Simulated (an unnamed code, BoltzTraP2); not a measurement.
## Band extrema and thermoelectric coefficients of CdGeS2 (invented, CuAu-ordered zincblende type)

Wanted: the gap, valleys, effective masses and constant-relaxation-time transport of CdGeS2 (invented, CuAu-ordered zincblende type).

Calculated with the unnamed code; DFT PBEsol, scalar-relativistic, plane waves, PAW.

This is a report of a sequence of runs, with most program output left out.

## Step 1: The structure

Symmetry: P-4m2, No. 115, tetragonal system. The conventional cell has a = 3.919 Å, b = 3.919 Å, c = 5.543 Å, α = 90.00°, β = 90.00°, γ = 90.00°. Nearest to Cd lie 4 S at 2.40 Å. Nearest to Ge lie 4 S at 2.40 Å. S has 2 Cd at 2.40 Å and 2 Ge at 2.40 Å nearest. Farther neighbours and most contacts between anions are not listed.

## Step 2: A first look on a coarse mesh

A cheap first run: it tells metal from semiconductor and sets the mesh and the occupations of what follows.

input.yaml

```yaml
crystal:
  lattice:
    - [3.91918, 0.0, 0.0]
    - [0.0, 3.91918, 0.0]
    - [0.0, 0.0, 5.54256]
  atoms:
    - { symbol: Cd, position: [0.0, 0.0, 0.0] }
    - { symbol: Ge, position: [0.5, 0.5, 0.5] }
    - { symbol: S, position: [0.0, 0.5, 0.25] }
    - { symbol: S, position: [0.5, 0.0, 0.75] }
kpoints:
  mp_grid: { grid: [6, 6, 4] }
hamiltonian:
  xc: pbesol
scf:
  occupations: { method: gaussian, width: 0.1 }
output:
  forces: true
  stress: true
  eigenvalues: true
```

Command:

```bash
$ dft run input.yaml --threads 2 --pin off --max-ram 5120MiB --backend cpu --events-out ev --progress --plain --runs-dir out
```

The job ended after 3.2 s (2 threads of Intel Xeon Platinum 8488C (Sapphire Rapids), shared host; peak memory 0.42 GiB; 5.1 s of CPU time).

Numbers from this step:

| Quantity | Value |
| --- | --- |
| free energy | -14207.6069 eV |
| energy at zero smearing | -14207.6053 eV |
| smearing term TS | 0.003178 eV |
| pressure | 14.50 GPa |
| energy per atom | -3551.9013 eV |
| volume per atom | 21.28 Å³ |
| gap on the ground-state mesh | 0 eV |

The cell starts compressed (14.5 GPa), and the mesh shows no gap.

## Step 3: Rough relaxation

The start is far from rest, so a rough relaxation on the coarse mesh comes first.

Changes to input.yaml since step 2:

```diff
@@ -20 +20,6 @@
   eigenvalues: true
+relax:
+  adjacent_minimum: "off"
+  f_tol: 0.05
+  max_steps: 80
+  cell: { stress_tol: 0.5 }
```

Run time: 12 s. Hardware: 2 threads; peak memory 0.43 GiB; 24 s of CPU time.

Relaxation path:

```
step  energy less that of the first step (eV)  largest force component (eV/Å)  pressure (GPa)  volume (Å³)
   1                                   0.0000                          0.0478           14.50        85.13
   2                                  -0.6356                          0.2820            4.11        96.51
   3                                  -0.7352                          0.0493            0.65       102.30
   4                                  -0.7381                          0.0058            0.05       103.48
  5*                                  -0.7426                          0.0058            0.14       103.48
```

Relaxation steps marked * repeat the geometry before them on a plane-wave basis chosen anew for their cell, so energy and pressure can jump there.

Forces are held to the 8 operations that the run works with; a distortion that breaks them can't arise in this run.

```
conventional cell, symmetrised  before  after   change
                         a (Å)   3.919  4.229   +7.9 %
                         b (Å)   3.919  4.229   +7.9 %
                         c (Å)   5.543  5.786   +4.4 %
              volume (Å³/atom)   21.28  25.87  +21.5 %
```

The atoms that moved most (Å, as changes of fractional coordinates times the final cell):

```
atom     dx     dy      dz  length
  S3  0.000  0.000  -0.046   0.046
  S4  0.000  0.000   0.046   0.046
```

Final coordinates:

```xyz
4
Lattice="4.2291 0.0000 0.0000 0.0000 4.2291 0.0000 0.0000 0.0000 5.7856" Properties=species:S:1:pos:R:3 pbc="T T T"
Cd    0.0000    0.0000    0.0000
Ge    2.1146    2.1146    2.8928
S     0.0000    2.1146    1.4004
S     2.1146    0.0000    4.3851
```

Numbers from this step:

```
free energy                         : -14208.3495 eV
energy at zero smearing             : -14208.3491 eV
smearing term TS                    : 8.82e-4 eV
pressure                            : 0.1359 GPa
energy per atom                     : -3552.0873 eV
volume per atom                     : 25.87 Å³
VBM k                               : -0.5, -0.5, -0.5
CBM k                               : 0, 0, -0.5
gap on the ground-state mesh        : 0.09176 eV
direct gap on the ground-state mesh : 1.039 eV
```

The relaxation ends with a largest force component of 0.0058 eV/Å and a pressure of 0.14 GPa.

## Step 4: Relaxation

Gaps and masses hang on the geometry, which is therefore relaxed at this level first.

input.yaml

```yaml
crystal:
  lattice:
    - [4.2291447993, 0.0, 0.0]
    - [0.0, 4.2291447993, 0.0]
    - [0.0, 0.0, 5.7855804639]
  atoms:
    - { symbol: Cd, position: [0.0, 0.0, 0.0] }
    - { symbol: Ge, position: [0.5, 0.5, 0.5] }
    - { symbol: S, position: [0.0, 0.5, 0.2420557717] }
    - { symbol: S, position: [0.5, 0.0, 0.7579442283] }
kpoints:
  mp_grid: { grid: [8, 8, 6] }
hamiltonian:
  xc: pbesol
scf:
  occupations: { method: gaussian, width: 0.01 }
output:
  forces: true
  stress: true
  eigenvalues: true
relax:
  adjacent_minimum: "off"
  f_tol: 0.005
  max_steps: 80
  cell: { stress_tol: 0.05 }
```

Wall time 25 s (2 threads); peak memory 0.53 GiB.

The steps of the relaxation:

```
step  energy less that of the first step (eV)  largest force component (eV/Å)  pressure (GPa)  volume (Å³)
   1                                   0.0000                          0.0154            0.15       103.48
   2                                  -0.0002                          0.0007            0.00       103.81
   3                                  -0.0003                          0.0022           -0.03       103.88
   4                                  -0.0005                          0.0028           -0.04       103.94
  5*                                  -0.0006                          0.0028           -0.04       103.94
```

Relaxation steps marked * repeat the geometry before them on a plane-wave basis chosen anew for their cell, so energy and pressure can jump there.

The run keeps the 8 symmetry operations that it works with, so distortions that break them were not tested.

```
conventional cell, symmetrised  before  after  change
                         a (Å)   4.229  4.214  -0.4 %
                         b (Å)   4.229  4.214  -0.4 %
                         c (Å)   5.786  5.853  +1.2 %
              volume (Å³/atom)   25.87  25.99  +0.4 %
```

Numbers from this step:

```yaml
free_energy: -14208.3508 eV
pressure: -0.03785 GPa
energy_per_atom: -3552.0877 eV
volume_per_atom: 25.99 Å³
gap_on_the_ground_state_mesh: 0.1786 eV
direct_gap_on_the_ground_state_mesh: 1.029 eV
```

The cell grew by 0.4 % in volume.

## Step 5: Tighter thresholds

The runs that follow take small differences, which need a base closer to rest than an ordinary relaxation gives.

input.yaml, the sections that differ from step 4:

```yaml
crystal:
  lattice:
    - [4.2140418264, 0.0, 0.0]
    - [0.0, 4.2140418264, 0.0]
    - [0.0, 0.0, 5.8531716067]
  atoms:
    - { symbol: Cd, position: [0.0, 0.0, 0.0] }
    - { symbol: Ge, position: [0.5, 0.5, 0.5] }
    - { symbol: S, position: [0.0, 0.5, 0.2413511936] }
    - { symbol: S, position: [0.5, 0.0, 0.7586488064] }
relax:
  adjacent_minimum: "off"
  f_tol: 0.001
  max_steps: 60
  cell: { stress_tol: 0.01 }
# kpoints, hamiltonian, scf, output: as in step 4
```

Run time: 17 s. Hardware: 2 threads; peak memory 0.52 GiB.

Little changed from the start: no atom moved by 0.005 Å and no cell edge by 0.1 %.

This step gave:

```yaml
pressure: 0.001901 GPa
volume_per_atom: 25.97 Å³
gap_on_the_ground_state_mesh: 0.1754 eV
direct_gap_on_the_ground_state_mesh: 1.028 eV
```

For the gap on the ground-state mesh, step 4 gave 0.179 eV; this run, with other force threshold, gives 0.175 eV.

## Step 6: Bands over the whole zone

Transport needs the bands over the whole zone. They are solved at fixed density on 14×14×10 points, with empty bands.

input.yaml

```yaml
crystal:
  lattice:
    - [4.2126765512, 0.0, 0.0]
    - [0.0, 4.2126765512, 0.0]
    - [0.0, 0.0, 5.8524602275]
  atoms:
    - { symbol: Cd, position: [0.0, 0.0, 0.0] }
    - { symbol: Ge, position: [0.5, 0.5, 0.5] }
    - { symbol: S, position: [0.0, 0.5, 0.2414390159] }
    - { symbol: S, position: [0.5, 0.0, 0.7585609841] }
kpoints:
  mp_grid: { grid: [8, 8, 6] }
  band_path:
    path:
      - [[0.0, 0.0, 0.0], [0.0, 0.5, 0.0], [0.5, 0.5, 0.0], [0.0, 0.0, 0.0], [0.0, 0.0, 0.5], [0.0, 0.5, 0.5], [0.5, 0.5, 0.5], [0.0, 0.0, 0.5]]
      - [[0.0, 0.5, 0.0], [0.0, 0.5, 0.5]]
      - [[0.5, 0.5, 0.0], [0.5, 0.5, 0.5]]
    npoints: 8
hamiltonian:
  xc: pbesol
scf:
  occupations: { method: gaussian, width: 0.01 }
  n_extra_bands: 10
output:
  eigenvalues: true
  boltztrap: { nscf_kmesh: [14, 14, 10] }
checkpoint:
  read: start.run
  write: ck
  compress: false
  write_wavefunctions: false
  write_every: 100000
```

Elapsed: 20 s, on 2 threads; peak memory 0.65 GiB.

Electronic bands along the path, in eV, zero at the Fermi level of the run; v1 is the highest filled band, c1 the lowest empty one:

```
    point     v4     v3     v2     v1    c1    c2    c3    c4
        Γ  -2.93  -2.26  -2.21  -2.21  0.16  1.03  2.23  2.23
  halfway  -3.89  -2.98  -2.36  -1.32  1.15  1.76  2.35  2.51
        X  -4.11  -3.50  -2.64  -0.98  2.21  2.29  2.47  2.74
  halfway  -4.07  -4.02  -3.34  -0.51  1.14  1.42  2.81  3.21
        M  -4.03  -4.03  -3.44  -0.85  0.47  0.47  2.28  4.79
  halfway  -4.37  -3.27  -3.11  -0.58  0.98  2.33  2.46  2.84
        Γ  -2.93  -2.26  -2.21  -2.21  0.16  1.03  2.23  2.23
  halfway  -3.90  -2.52  -2.52  -1.42  0.18  1.35  2.58  2.58
        Z  -3.72  -2.92  -2.92  -0.94  0.09  2.08  2.40  2.96
  halfway  -3.58  -3.13  -2.76  -1.24  0.98  1.85  2.59  3.07
        R  -3.26  -2.70  -2.58  -2.26  0.61  2.21  2.60  3.48
  halfway  -3.83  -3.65  -3.19  -0.76  1.68  1.97  3.38  3.56
        A  -4.40  -4.40  -4.05  -0.09  2.14  2.14  3.75  4.28
  halfway  -4.22  -2.98  -2.93  -0.76  1.23  2.53  2.60  3.46
        Z  -3.72  -2.92  -2.92  -0.94  0.09  2.08  2.40  2.96
jump to X  -4.11  -3.50  -2.64  -0.98  2.21  2.29  2.47  2.74
  halfway  -3.50  -3.36  -2.61  -1.50  1.34  2.33  2.38  3.19
        R  -3.26  -2.70  -2.58  -2.26  0.61  2.21  2.60  3.48
jump to M  -4.03  -4.03  -3.44  -0.85  0.47  0.47  2.28  4.79
  halfway  -4.22  -4.22  -3.74  -0.48  1.15  1.15  2.90  4.59
        A  -4.40  -4.40  -4.05  -0.09  2.14  2.14  3.75  4.28
```

On this path the gap is indirect, 0.18 eV, with the valence top at A and the conduction bottom at Z. The least direct gap is 1.03 eV.

## Step 7: Search between mesh points

An extremum need not lie on a mesh point. Small steps around each candidate give slope and curvature, and a Newton step moves towards the true extremum.

input.yaml, the sections that differ from step 6:

```yaml
kpoints:
  mp_grid: { grid: [8, 8, 6] }
output:
  eigenvalues: true
  eigenstates:
    kpoints:
      - [0.214285714, -0.5, 0.0]
      - [0.25, -0.5, 0.0]
      - [0.214285714, -0.464285714, 0.0]
      - [0.214285714, -0.5, 0.049616066]
      - [0.239539528, -0.474746186, 0.0]
      - [0.239539528, -0.525253814, 0.0]
      - [0.239539528, -0.5, 0.035083857]
      - [0.239539528, -0.5, -0.035083857]
      - [0.214285714, -0.474746186, 0.035083857]
      - [0.214285714, -0.474746186, -0.035083857]
      - [0.178571429, -0.5, 0.0]
      - [0.214285714, -0.535714286, 0.0]
      - [0.214285714, -0.5, -0.049616066]
      - [0.189031901, -0.525253814, 0.0]
      - [0.189031901, -0.474746186, 0.0]
      - [0.189031901, -0.5, -0.035083857]
      - [0.189031901, -0.5, 0.035083857]
      - [0.214285714, -0.525253814, -0.035083857]
      - [0.214285714, -0.525253814, 0.035083857]
# crystal, hamiltonian, scf, checkpoint: as in step 6
```

Run time: 5.4 s. Hardware: 2 threads; peak memory 0.49 GiB.

## Step 8: Locating the extrema

input.yaml, the sections that differ from step 7:

```yaml
output:
  eigenvalues: true
  eigenstates:
    kpoints:
      - [0.226716518, -0.5, 0.0]
      - [0.23862128, -0.5, 0.0]
      - [0.226716518, -0.488095238, 0.0]
      - [0.226716518, -0.5, 0.016538689]
      - [0.235134456, -0.491582062, 0.0]
      - [0.235134456, -0.508417938, 0.0]
      - [0.235134456, -0.5, 0.011694619]
      - [0.235134456, -0.5, -0.011694619]
      - [0.226716518, -0.491582062, 0.011694619]
      - [0.226716518, -0.491582062, -0.011694619]
      - [0.214811756, -0.5, 0.0]
      - [0.226716518, -0.511904762, 0.0]
      - [0.226716518, -0.5, -0.016538689]
      - [0.21829858, -0.508417938, 0.0]
      - [0.21829858, -0.491582062, 0.0]
      - [0.21829858, -0.5, -0.011694619]
      - [0.21829858, -0.5, 0.011694619]
      - [0.226716518, -0.508417938, -0.011694619]
      - [0.226716518, -0.508417938, 0.011694619]
# crystal, kpoints, hamiltonian, scf, checkpoint: as in step 7
```

It took 5.2 s on 2 threads; peak memory 0.47 GiB.

## Step 9: Effective masses

Central differences along 13 directions give the curvature at each extremum. Two step lengths are used, which the caption names.

input.yaml, the sections that differ from step 8:

```yaml
output:
  eigenvalues: true
  eigenstates:
    kpoints:
      - [0.0, 0.0, -0.5]
      - [0.005363746, 0.0, -0.5]
      - [0.0, 0.005363746, -0.5]
      - [0.0, 0.0, -0.492548416]
      - [0.003792741, 0.003792741, -0.5]
      - [0.003792741, -0.003792741, -0.5]
      - [0.003792741, 0.0, -0.494730935]
      - [0.003792741, 0.0, -0.505269065]
      [... 257 more points cut here ...]
# crystal, kpoints, hamiltonian, scf, checkpoint: as in step 8
```

Wall time 21 s (2 threads); peak memory 0.72 GiB; 41 s of CPU time.

This step gave:

* gap: 0.1754 eV
* least direct gap at the extrema: 1.028 eV

Principal masses from central differences at 0.008 and 0.03 1/Å; none where several bands meet, where no mass tensor could be fitted or where the gap at the point is too small for a parabola. Band extrema:

```
      band          point      k1    k2    k3  valleys in the zone  degeneracy  E - E_VBM (eV)  direct gap there (eV)  m1 (m_e)  m2 (m_e)  m3 (m_e)  DOS mass of one valley (m_e)  conductivity mass (m_e)  non-parabolicity (1/eV)
conduction              Z       0     0  -0.5                    1           1          0.1754                  1.028     0.435     0.435      1.18                         0.607                    0.551                        -
conduction              Γ       0     0     0                    1           1          0.2444                  2.366     0.365     0.365      3.16                         0.749                    0.518                        -
conduction              M    -0.5  -0.5     0                    1           2          0.5611                  1.321         -         -         -                             -                        -                        -
   valence              A    -0.5  -0.5  -0.5                    1           1               0                  2.231     0.543     0.848     0.848                         0.731                    0.714                        -
   valence  (0.23,-0.5,0)  0.2258  -0.5     0                    4           1         -0.4096                   1.75     0.476     0.639      9.95                          1.45                    0.796                        -
```

Cartesian directions of the cell. Directional masses, by row:

```
      band          point  branch from the edge  offset from the edge (eV)  m along 100 (m_e)  m along 010 (m_e)  m along 001 (m_e)  m along 110 (m_e)  m along 101 (m_e)  m along 011 (m_e)  m along 111 (m_e)
conduction              Z                     1                          0              0.435              0.435               1.19              0.436              0.635              0.635              0.551
conduction              Γ                     1                          0              0.365              0.365               3.13              0.365              0.657              0.657              0.516
conduction              M                     1                          0              0.669              0.669              0.363               1.29              0.471              0.471              0.697
conduction              M                     2                          0              0.466              0.466              0.363              0.349              0.408              0.408              0.353
   valence              A                     1                          0              0.846              0.846              0.542              0.848              0.662              0.662              0.715
   valence  (0.23,-0.5,0)                     1                          0              0.476               9.57              0.639              0.909              0.544                1.2              0.797
```

The refined gap is 0.175 eV, within a few meV of the value on the ground-state mesh.

(Continued in part 2 of 3.)

[Launcher and loader lines and one remark on files are left out of these logs.]

[Logs are printed without paths, hosts, clocks, repeated set-up lines and the standing remarks that a program may print on its own settings, such as how far it seeks lower states.]

[Hosts, paths, dates, database ids (printed as entryN), source tags and the programs' standing remarks are cut or masked in the printed files.]
